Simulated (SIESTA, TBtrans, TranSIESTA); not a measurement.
**Transport through 11 atomic layers of ZnSe(001), Se-terminated, between Ag(100) leads (relaxed at zero bias, lead layers held)**

A study of how the conductance of 11 atomic layers of ZnSe(001), Se-terminated, between Ag(100) leads (relaxed at zero bias, lead layers held) changes with the level of theory. The current runs along the third cell vector; the first and last atoms are layers of the leads.

Calculated with SIESTA 5.4.2, TranSIESTA 5.4.2 and TBtrans 5.4.2; PBE, numerical atomic orbitals (DZP), PseudoDojo norm-conserving files converted to PSML; other levels are named step by step, in the first sound run; inputs show where later runs differ.

## 1. Starting point

The cell holds 37 atoms: 26 Ag, 6 Se and 5 Zn. Its edges and angles: a = 4.150 Å, b = 4.150 Å, c = 42.508 Å, α = 90.0°, β = 90.0°, γ = 90.0°. Regions: left electrode layer, 8 atoms (8 Ag); scattering region, 21 atoms (10 Ag, 6 Se and 5 Zn); right electrode layer, 8 atoms (8 Ag). The structure's axis is c.

## 2. Relaxing the channel

Contact distances set the coupling to the leads, so they are relaxed before any transport step; the lead layers are held so that they stay copies of the electrode cell.

File RELAX.fdf:

```
SystemLabel RELAX
NumberOfAtoms 37
NumberOfSpecies 3
%block ChemicalSpeciesLabel
  1 47 Ag
  2 34 Se
  3 30 Zn
%endblock ChemicalSpeciesLabel
LatticeConstant 1.0 Ang
%block LatticeVectors
  4.150000 0.000000 0.000000
  0.000000 4.150000 0.000000
  0.000000 0.000000 42.507893
%endblock LatticeVectors
AtomicCoordinatesFormat Ang
%block AtomicCoordinatesAndAtomicSpecies
  0.000000 0.000000 1.037500 1
  2.075000 2.075000 1.037500 1
  2.075000 0.000000 3.112500 1
  0.000000 2.075000 3.112500 1
  0.000000 0.000000 5.187500 1
  2.075000 2.075000 5.187500 1
  2.075000 0.000000 7.262500 1
  0.000000 2.075000 7.262500 1
  0.000000 0.000000 9.337500 1
  2.075000 2.075000 9.337500 1
  2.075000 0.000000 11.412500 1
  0.000000 2.075000 11.412500 1
  0.000000 0.000000 13.186556 2
  2.075000 0.000000 14.592534 3
  2.075000 2.075000 15.998512 2
  0.000000 2.075000 17.404490 3
  0.000000 0.000000 18.810468 2
  2.075000 0.000000 20.216447 3
  2.075000 2.075000 21.622425 2
  0.000000 2.075000 23.028403 3
  0.000000 0.000000 24.434381 2
  2.075000 0.000000 25.840359 3
  2.075000 2.075000 27.246337 2
  2.075000 0.000000 29.020393 1
  0.000000 2.075000 29.020393 1
  0.000000 0.000000 31.095393 1
  2.075000 2.075000 31.095393 1
  2.075000 0.000000 33.170393 1
  0.000000 2.075000 33.170393 1
  0.000000 0.000000 35.245393 1
  2.075000 2.075000 35.245393 1
  2.075000 0.000000 37.320393 1
  0.000000 2.075000 37.320393 1
  0.000000 0.000000 39.395393 1
  2.075000 2.075000 39.395393 1
  2.075000 0.000000 41.470393 1
  0.000000 2.075000 41.470393 1
%endblock AtomicCoordinatesAndAtomicSpecies
XC.Functional GGA
XC.Authors PBE
PAO.BasisSize DZP
PAO.EnergyShift 0.01 Ry
PAO.SplitNorm 0.15
Mesh.Cutoff 250 Ry
ElectronicTemperature 800 K
Spin non-polarized
MaxSCFIterations 70
SCF.MustConverge true
SCF.DM.Tolerance 0.001
SCF.H.Tolerance 0.01 eV
SCF.Mixer.Method Pulay
SCF.Mixer.Weight 0.05
SCF.Mixer.History 10
WriteMullikenPop 1
%block kgrid.MonkhorstPack
  4 0 0 0.0
  0 4 0 0.0
  0 0 1 0.0
%endblock kgrid.MonkhorstPack
Diag.ParallelOverK true
MD.TypeOfRun Broyden
MD.Steps 16
MD.MaxForceTol 0.08 eV/Ang
MD.MaxDispl 0.15 Ang
Geometry.Must.Converge false
WriteForces true
WriteMDXmol true
%block Geometry.Constraints
  atom [1 -- 8]
  atom [30 -- 37]
%endblock Geometry.Constraints
```

Launch:

```
OMP_NUM_THREADS=1 mpirun -n 4 siesta RELAX.fdf > relax.out
```

Log:

```text
[set-up: chosen lines alone; mixer, timer, moment and ruler lines and repeats of a warning are left out throughout]
                           *  WELCOME TO SIESTA  *
reinit: Reading from file RELAX.fdf
reinit: System Label: RELAX
Semicore shell(s) with  8 electrons included in the valence for Ag
Semicore shell(s) with 10 electrons included in the valence for Se
Semicore shell(s) with  8 electrons included in the valence for Zn
%block PAO.Basis                 # Define Basis set
# WARNING: This information might be incomplete!
Ag                    5                    # Species label, number of l-shells
 n=4   0   1                         # n, l, Nzeta
   2.481
   1.000
 n=5   0   2                         # n, l, Nzeta
   6.899      5.057
   1.000      1.000
 n=4   1   1                         # n, l, Nzeta
   2.799
   1.000
 n=5   1   1                         # n, l, Nzeta
   6.899
   1.000
 n=4   2   2                         # n, l, Nzeta
   4.369      2.859
   1.000      1.000
Se                    4                    # Species label, number of l-shells
 n=4   0   2                         # n, l, Nzeta
   4.566      3.195
   1.000      1.000
 n=4   1   2                         # n, l, Nzeta
   5.831      4.139
   1.000      1.000
 n=3   2   1                         # n, l, Nzeta
   2.360
   1.000
 n=4   2   1                         # n, l, Nzeta
   5.831
   1.000
Zn                    5                    # Species label, number of l-shells
 n=3   0   1                         # n, l, Nzeta
   2.063
   1.000
 n=4   0   2                         # n, l, Nzeta
   5.524      3.917
   1.000      1.000
 n=3   1   1                         # n, l, Nzeta
   2.281
   1.000
 n=4   1   1                         # n, l, Nzeta
   5.524
   1.000
 n=3   2   2                         # n, l, Nzeta
   3.525      2.132
   1.000      1.000
%endblock PAO.Basis
siesta: System type = bulk
initatomlists: Number of atoms, orbitals, and projectors:     37   697   666
redata: Spin configuration                          = none
redata: Mesh Cutoff                                 =   250.0000 Ry
redata: Max. number of SCF Iter                     =       70
Total number of electrons:   690.000000
siesta: k-grid: Number of k-points = 11
  [ 1 -- 8 ]
  [ 30 -- 37 ]
                        Begin Broyden opt. move =      0
Attempting to read DM from file... Failed...
InitMesh: MESH = 40 x 40 x 432 = 691200
InitMesh: Mesh cutoff (required, used) =   250.000   256.759 Ry
[...]
iscf     Eharris(eV)        E_KS(eV)     FreeEng(eV)     dDmax    Ef(eV) dHmax(eV)
   scf:    1  -157158.153472  -157631.825575  -157632.083072  1.519088 -0.222421 64.054829
   scf:    2  -157372.595086  -157605.686251  -157605.844868  0.923212 -0.271445 89.047252
   scf:    3  -157777.961106  -157738.877488  -157739.036961  0.998521 -0.578029 19.430063
   scf:    4  -157801.500473  -157772.088768  -157772.219165  0.136582 -0.865169 22.326882
   scf:    5  -157900.919995  -157850.162495  -157850.287246  0.462362 -1.860114 15.340274
   scf:    6  -157860.908916  -157860.494342  -157860.634888  0.266163 -2.305644 16.296457
   scf:    7  -157864.507277  -157862.707786  -157862.836845  0.018097 -2.291438 13.249317
   scf:    8  -157865.971053  -157866.404534  -157866.516501  0.060073 -2.136691  1.683213
   scf:    9  -157863.180208  -157865.502684  -157865.621111  0.054761 -2.146388  6.737129
   scf:   10  -157866.368447  -157865.975084  -157866.092782  0.018799 -2.152737  4.806777
   scf:   11  -157866.599386  -157866.588777  -157866.704043  0.039885 -2.148710  0.505045
   scf:   12  -157866.525669  -157866.576335  -157866.692362  0.018269 -2.194278  0.930712
[... 94 or more further cycles, with the geometry moves between them ...]
   scf:    7  -157866.734984  -157866.734976  -157866.846921  0.000219 -2.287234  0.005759
SCF Convergence by DM+H criterion
max |DM_out - DM_in|         :     0.0002194090
max |H_out - H_in|      (eV) :     0.0057586562
SCF cycle converged after 7 iterations
[...]
siesta: E_KS(eV) =          -157866.7350
[...]
Max    0.120044    constrained
[...]
[... cut ...]
[...]
Begin Broyden opt. move =     13
[...]
InitMesh: MESH = 40 x 40 x 432 = 691200
InitMesh: Mesh cutoff (required, used) =   250.000   256.759 Ry
[...]
iscf     Eharris(eV)        E_KS(eV)     FreeEng(eV)     dDmax    Ef(eV) dHmax(eV)
   scf:    1  -157865.708650  -157866.352974  -157866.466356  0.063308 -2.265193  4.170851
   scf:    2  -149241.683486  -154999.420616  -154999.849046  2.250983 -1.357278402.500883
   scf:    3  -157886.106110  -157866.650448  -157866.763118  2.250631 -2.268497  2.112492
   scf:    4  -157866.727104  -157866.722362  -157866.835070  0.002623 -2.271488  0.721210
   scf:    5  -157866.730653  -157866.734784  -157866.847354  0.001881 -2.274618  0.331648
   scf:    6  -157866.737412  -157866.736243  -157866.848752  0.001349 -2.276488  0.223028
   scf:    7  -157866.738536  -157866.737673  -157866.850107  0.001884 -2.278992  0.106673
   scf:    8  -157866.737968  -157866.737970  -157866.850387  0.000963 -2.280075  0.034972
   scf:    9  -157866.737991  -157866.737999  -157866.850419  0.000222 -2.279999  0.017600
   scf:   10  -157866.737918  -157866.737982  -157866.850404  0.000138 -2.279782  0.039667
mix: Pulay -- inversion failed, > SVD [rank/size] 4 / 9
   scf:   11  -157866.738006  -157866.738006  -157866.850429  0.000053 -2.279705  0.005909
SCF Convergence by DM+H criterion
max |DM_out - DM_in|         :     0.0000531937
max |H_out - H_in|      (eV) :     0.0059087839
SCF cycle converged after 11 iterations
[...]
siesta: E_KS(eV) =          -157866.7380
[...]
Max    0.073595    constrained
[...]
outcoor: Relaxed atomic coordinates (Ang):
[...]
siesta: Final energy (eV):
siesta:  Band Struct. =  -23351.745442
siesta:       Kinetic =   62947.339520
siesta:       Hartree =  102325.750368
siesta:         Edftu =       0.000000
siesta:       Eso     =       0.000000
siesta:    Ext. field =       0.000000
siesta:         Exch. =  -22139.652556
siesta:         Corr. =   -1258.910149
siesta:     Bulk bias =       0.000000
siesta:   Exch.-corr. =  -23398.562704
siesta:  Ion-electron = -271008.136173
siesta:       Ion-ion =  -28733.129015
siesta:       Ekinion =       0.000000
siesta: D3 dispersion =       0.000000
siesta:         Total = -157866.738006
siesta:         Fermi =      -2.279705
[...]
WARNING: BASIS_ENTHALPY and BASIS_HARRIS_ENTHALPY files are deprecated. They will be removed in future releases.
[...]
Job completed
Job completed
```

Run time: 11 min. Hardware: 4 MPI ranks of Arm Neoverse V2, shared host; peak memory 1.3 GiB.

Relaxation path:

```
step  energy less that of the first step (eV)
   1                                   0.0000
   2                                  -0.0266
   3                                  -0.0941
   4                                  -0.1023
   5                                  -0.1192
   6                                  -0.1213
   7                                  -0.1213
   8                                  -0.1213
   9                                  -0.1234
  10                                  -0.1221
  11                                  -0.1253
  12                                  -0.1247
  13                                  -0.1237
```

The atoms that moved most (Å):

```
atom     dx     dy      dz  length
Ag24  0.000  0.000   0.150   0.150
Ag11  0.000  0.000  -0.149   0.149
Zn22  0.000  0.000  -0.071   0.071
Zn14  0.000  0.000   0.068   0.068
Se13  0.000  0.000   0.050   0.050
Se23  0.000  0.000  -0.050   0.050
Se15  0.000  0.000   0.045   0.045
Se21  0.000  0.000  -0.045   0.045
```

The relaxed structure:

```xyz
37
Lattice="4.1500 0.0000 0.0000 0.0000 4.1500 0.0000 0.0000 0.0000 42.5079" Properties=species:S:1:pos:R:3 pbc="T T T"
Ag    0.0000    0.0000    1.0375
Ag    2.0750    2.0750    1.0375
Ag    2.0750    0.0000    3.1125
Ag    0.0000    2.0750    3.1125
Ag    0.0000    0.0000    5.1875
Ag    2.0750    2.0750    5.1875
Ag    2.0750    0.0000    7.2625
Ag    0.0000    2.0750    7.2625
Ag    0.0000    0.0000    9.3248
Ag    2.0750    2.0750    9.3090
Ag    2.0750    0.0000   11.2636
Ag    0.0000    2.0750   11.4395
Se    0.0000    0.0000   13.2370
Zn    2.0750    0.0000   14.6608
Se    2.0750    2.0750   16.0439
Zn    0.0000    2.0750   17.4287
Se    0.0000    0.0000   18.8173
Zn    2.0750    0.0000   20.2178
Se    2.0750    2.0750   21.6179
Zn    0.0000    2.0750   23.0045
Se    0.0000    0.0000   24.3893
Zn    2.0750    0.0000   25.7695
Se    2.0750    2.0750   27.1965
Ag    2.0750    0.0000   29.1705
Ag    0.0000    2.0750   28.9952
Ag    0.0000    0.0000   31.1309
Ag    2.0750    2.0750   31.1158
Ag    2.0750    0.0000   33.1933
Ag    0.0000    2.0750   33.1926
Ag    0.0000    0.0000   35.2454
Ag    2.0750    2.0750   35.2454
Ag    2.0750    0.0000   37.3204
Ag    0.0000    2.0750   37.3204
Ag    0.0000    0.0000   39.3954
Ag    2.0750    2.0750   39.3954
Ag    2.0750    0.0000   41.4704
Ag    0.0000    2.0750   41.4704
```

This step gave:

- free energy: -157866.8504 eV
- Fermi energy: -2.280 eV
- orbitals: 697
- largest force component on a free atom: 0.07359 eV/Å
- geometry steps: 14

The path lists 13 of the run's 14 geometries; the energy of the last one is missing from the table. From the first geometry to the last the energy changes by -0.127 eV.

## 3. One principal layer of the lead

This step: PBE, numerical atomic orbitals (DZP), PseudoDojo norm-conserving files converted to PSML; periodic bulk run (SIESTA 5.4.2).

System of this step: principal layer of the lead. The structure is cubic, space group Fm-3m (No. 225). The conventional cell has a = 4.150 Å, b = 4.150 Å, c = 4.150 Å, α = 90.00°, β = 90.00°, γ = 90.00°. Nearest to Ag lie 12 Ag at 2.93 Å.

The half-infinite leads enter through self-energies, which come from the Hamiltonian of one bulk principal layer. This run also gives the lead's Fermi level, to which the junction is matched.

File ELEC.fdf:

```
SystemLabel ELEC
NumberOfAtoms 8
NumberOfSpecies 3
%block ChemicalSpeciesLabel
  1 47 Ag
  2 34 Se
  3 30 Zn
%endblock ChemicalSpeciesLabel
LatticeConstant 1.0 Ang
%block LatticeVectors
  4.150000 0.000000 0.000000
  0.000000 4.150000 0.000000
  0.000000 0.000000 8.300000
%endblock LatticeVectors
AtomicCoordinatesFormat Ang
%block AtomicCoordinatesAndAtomicSpecies
  0.000000 0.000000 1.037500 1
  2.075000 2.075000 1.037500 1
  2.075000 0.000000 3.112500 1
  0.000000 2.075000 3.112500 1
  0.000000 0.000000 5.187500 1
  2.075000 2.075000 5.187500 1
  2.075000 0.000000 7.262500 1
  0.000000 2.075000 7.262500 1
%endblock AtomicCoordinatesAndAtomicSpecies
XC.Functional GGA
XC.Authors PBE
PAO.BasisSize DZP
PAO.EnergyShift 0.01 Ry
PAO.SplitNorm 0.15
Mesh.Cutoff 300 Ry
ElectronicTemperature 300 K
Spin non-polarized
MaxSCFIterations 200
SCF.MustConverge true
SCF.DM.Tolerance 0.0001
SCF.H.Tolerance 0.001 eV
SCF.Mixer.Method Pulay
SCF.Mixer.Weight 0.05
SCF.Mixer.History 10
WriteMullikenPop 1
%block kgrid.MonkhorstPack
  6 0 0 0.0
  0 6 0 0.0
  0 0 12 0.0
%endblock kgrid.MonkhorstPack
Diag.ParallelOverK true
TS.HS.Save true
TS.DE.Save true
```

Launch:

```
OMP_NUM_THREADS=1 mpirun -n 4 siesta ELEC.fdf > dzp.lead.out
```

Log:

```text
[set-up: chosen lines alone; mixer, timer, moment and ruler lines and repeats of a warning are left out throughout]
                           *  WELCOME TO SIESTA  *
reinit: Reading from file ELEC.fdf
reinit: System Label: ELEC
Semicore shell(s) with  8 electrons included in the valence for Ag
Semicore shell(s) with 10 electrons included in the valence for Se
Semicore shell(s) with  8 electrons included in the valence for Zn
%block PAO.Basis                 # Define Basis set
# WARNING: This information might be incomplete!
Ag                    5                    # Species label, number of l-shells
 n=4   0   1                         # n, l, Nzeta
   2.481
   1.000
 n=5   0   2                         # n, l, Nzeta
   6.899      5.057
   1.000      1.000
 n=4   1   1                         # n, l, Nzeta
   2.799
   1.000
 n=5   1   1                         # n, l, Nzeta
   6.899
   1.000
 n=4   2   2                         # n, l, Nzeta
   4.369      2.859
   1.000      1.000
Se                    4                    # Species label, number of l-shells
 n=4   0   2                         # n, l, Nzeta
   4.566      3.195
   1.000      1.000
 n=4   1   2                         # n, l, Nzeta
   5.831      4.139
   1.000      1.000
 n=3   2   1                         # n, l, Nzeta
   2.360
   1.000
 n=4   2   1                         # n, l, Nzeta
   5.831
   1.000
Zn                    5                    # Species label, number of l-shells
 n=3   0   1                         # n, l, Nzeta
   2.063
   1.000
 n=4   0   2                         # n, l, Nzeta
   5.524      3.917
   1.000      1.000
 n=3   1   1                         # n, l, Nzeta
   2.281
   1.000
 n=4   1   1                         # n, l, Nzeta
   5.524
   1.000
 n=3   2   2                         # n, l, Nzeta
   3.525      2.132
   1.000      1.000
%endblock PAO.Basis
siesta: System type = bulk
initatomlists: Number of atoms, orbitals, and projectors:      8   152   144
redata: Spin configuration                          = none
redata: Mesh Cutoff                                 =   300.0000 Ry
redata: Max. number of SCF Iter                     =      200
Total number of electrons:   152.000000
siesta: k-grid: Number of k-points = 240
Attempting to read DM from file... Failed...
InitMesh: MESH = 48 x 48 x 90 = 207360
InitMesh: Mesh cutoff (required, used) =   300.000   324.961 Ry
[...]
iscf     Eharris(eV)        E_KS(eV)     FreeEng(eV)     dDmax    Ef(eV) dHmax(eV)
   scf:    1   -33626.765966   -33702.367965   -33702.377704  1.337438 -0.231572 13.179161
   scf:    2   -33720.193649   -33711.501987   -33711.512047  0.179377 -0.526206 11.363731
   scf:    3   -33748.043763   -33737.054961   -33737.061455  0.850529 -1.933627  0.555335
   scf:    4   -33736.408120   -33736.864621   -33736.870431  0.087527 -2.103785  1.002022
   scf:    5   -33737.217442   -33737.090571   -33737.097038  0.108393 -2.141066  0.178286
   scf:    6   -33737.091818   -33737.094392   -33737.100808  0.011917 -2.100508  0.074583
   scf:    7   -33737.095800   -33737.095522   -33737.101974  0.007305 -2.106330  0.007785
mix: Pulay -- inversion failed, > SVD [rank/size] 3 / 6
   scf:    8   -33737.095524   -33737.095523   -33737.101975  0.000057 -2.106058  0.007202
   scf:    9   -33737.095532   -33737.095528   -33737.101979  0.000145 -2.106015  0.005878
   scf:   10   -33737.095534   -33737.095531   -33737.101982  0.000119 -2.105980  0.004802
   scf:   11   -33737.095535   -33737.095533   -33737.101983  0.000097 -2.105953  0.003923
   scf:   12   -33737.095536   -33737.095535   -33737.101985  0.000100 -2.105977  0.003268
   scf:   13   -33737.095541   -33737.095539   -33737.101987  0.000335 -2.105829  0.000022
   scf:   14   -33737.095539   -33737.095539   -33737.101987  0.000000 -2.105829  0.000021
SCF Convergence by DM+H criterion
max |DM_out - DM_in|         :     0.0000002941
max |H_out - H_in|      (eV) :     0.0000211428
SCF cycle converged after 14 iterations
[...]
siesta: E_KS(eV) =           -33737.0955
[...]
Max    0.000479    constrained
[...]
siesta: Final energy (eV):
siesta:  Band Struct. =   -4818.943454
siesta:       Kinetic =   11528.622797
siesta:       Hartree =    7948.866836
siesta:         Edftu =       0.000000
siesta:       Eso     =       0.000000
siesta:    Ext. field =       0.000000
siesta:         Exch. =   -4763.548441
siesta:         Corr. =    -275.729129
siesta:     Bulk bias =       0.000000
siesta:   Exch.-corr. =   -5039.277570
siesta:  Ion-electron =  -28027.602796
siesta:       Ion-ion =  -20147.704805
siesta:       Ekinion =       0.000000
siesta: D3 dispersion =       0.000000
siesta:         Total =  -33737.095539
siesta:         Fermi =      -2.105829
[...]
WARNING: BASIS_ENTHALPY and BASIS_HARRIS_ENTHALPY files are deprecated. They will be removed in future releases.
[...]
Mulliken Atomic Populations:
Atom #   charge [q] valence [e]  Species
     1    -0.000000   19.000000  Ag
     2     0.000000   19.000000  Ag
     3    -0.000000   19.000000  Ag
     4     0.000000   19.000000  Ag
     5    -0.000000   19.000000  Ag
     6     0.000000   19.000000  Ag
     7    -0.000000   19.000000  Ag
     8     0.000000   19.000000  Ag
--------------------
 Total     0.000000
[...]
Job completed
Job completed
```

Elapsed: 22 s, on 4 MPI ranks; peak memory 0.83 GiB.

Numbers from this step:

```
free energy                                    : -33737.1020 eV
Fermi energy                                   : -2.106 eV
orbitals                                       : 152
largest coupling past the next principal layer : 0 eV
```

SIESTA lists orbital radii in bohr. The longest on the lead's atoms, 6.90 bohr, is 3.65 Å, so two such orbitals overlap up to 7.30 Å; the nearest atoms of layers two apart are 10.58 Å apart. The projectors of the pseudopotentials let the Hamiltonian reach a little farther than the overlap.

A principal layer may touch only the next one. The stored Hamiltonian has no element past the next layer.

(Continued in part 2 of 4.)

[Logs are printed without paths, hosts, clocks, repeated set-up lines and the standing remarks that a program may print on its own settings, such as how far it seeks lower states.]

[Hosts, paths, dates, database ids (printed as entryN), source tags and the programs' standing remarks are cut or masked in the printed files.]

[The hand estimate by Mott's formula is printed only where it lies within 25 % of the full integral.]
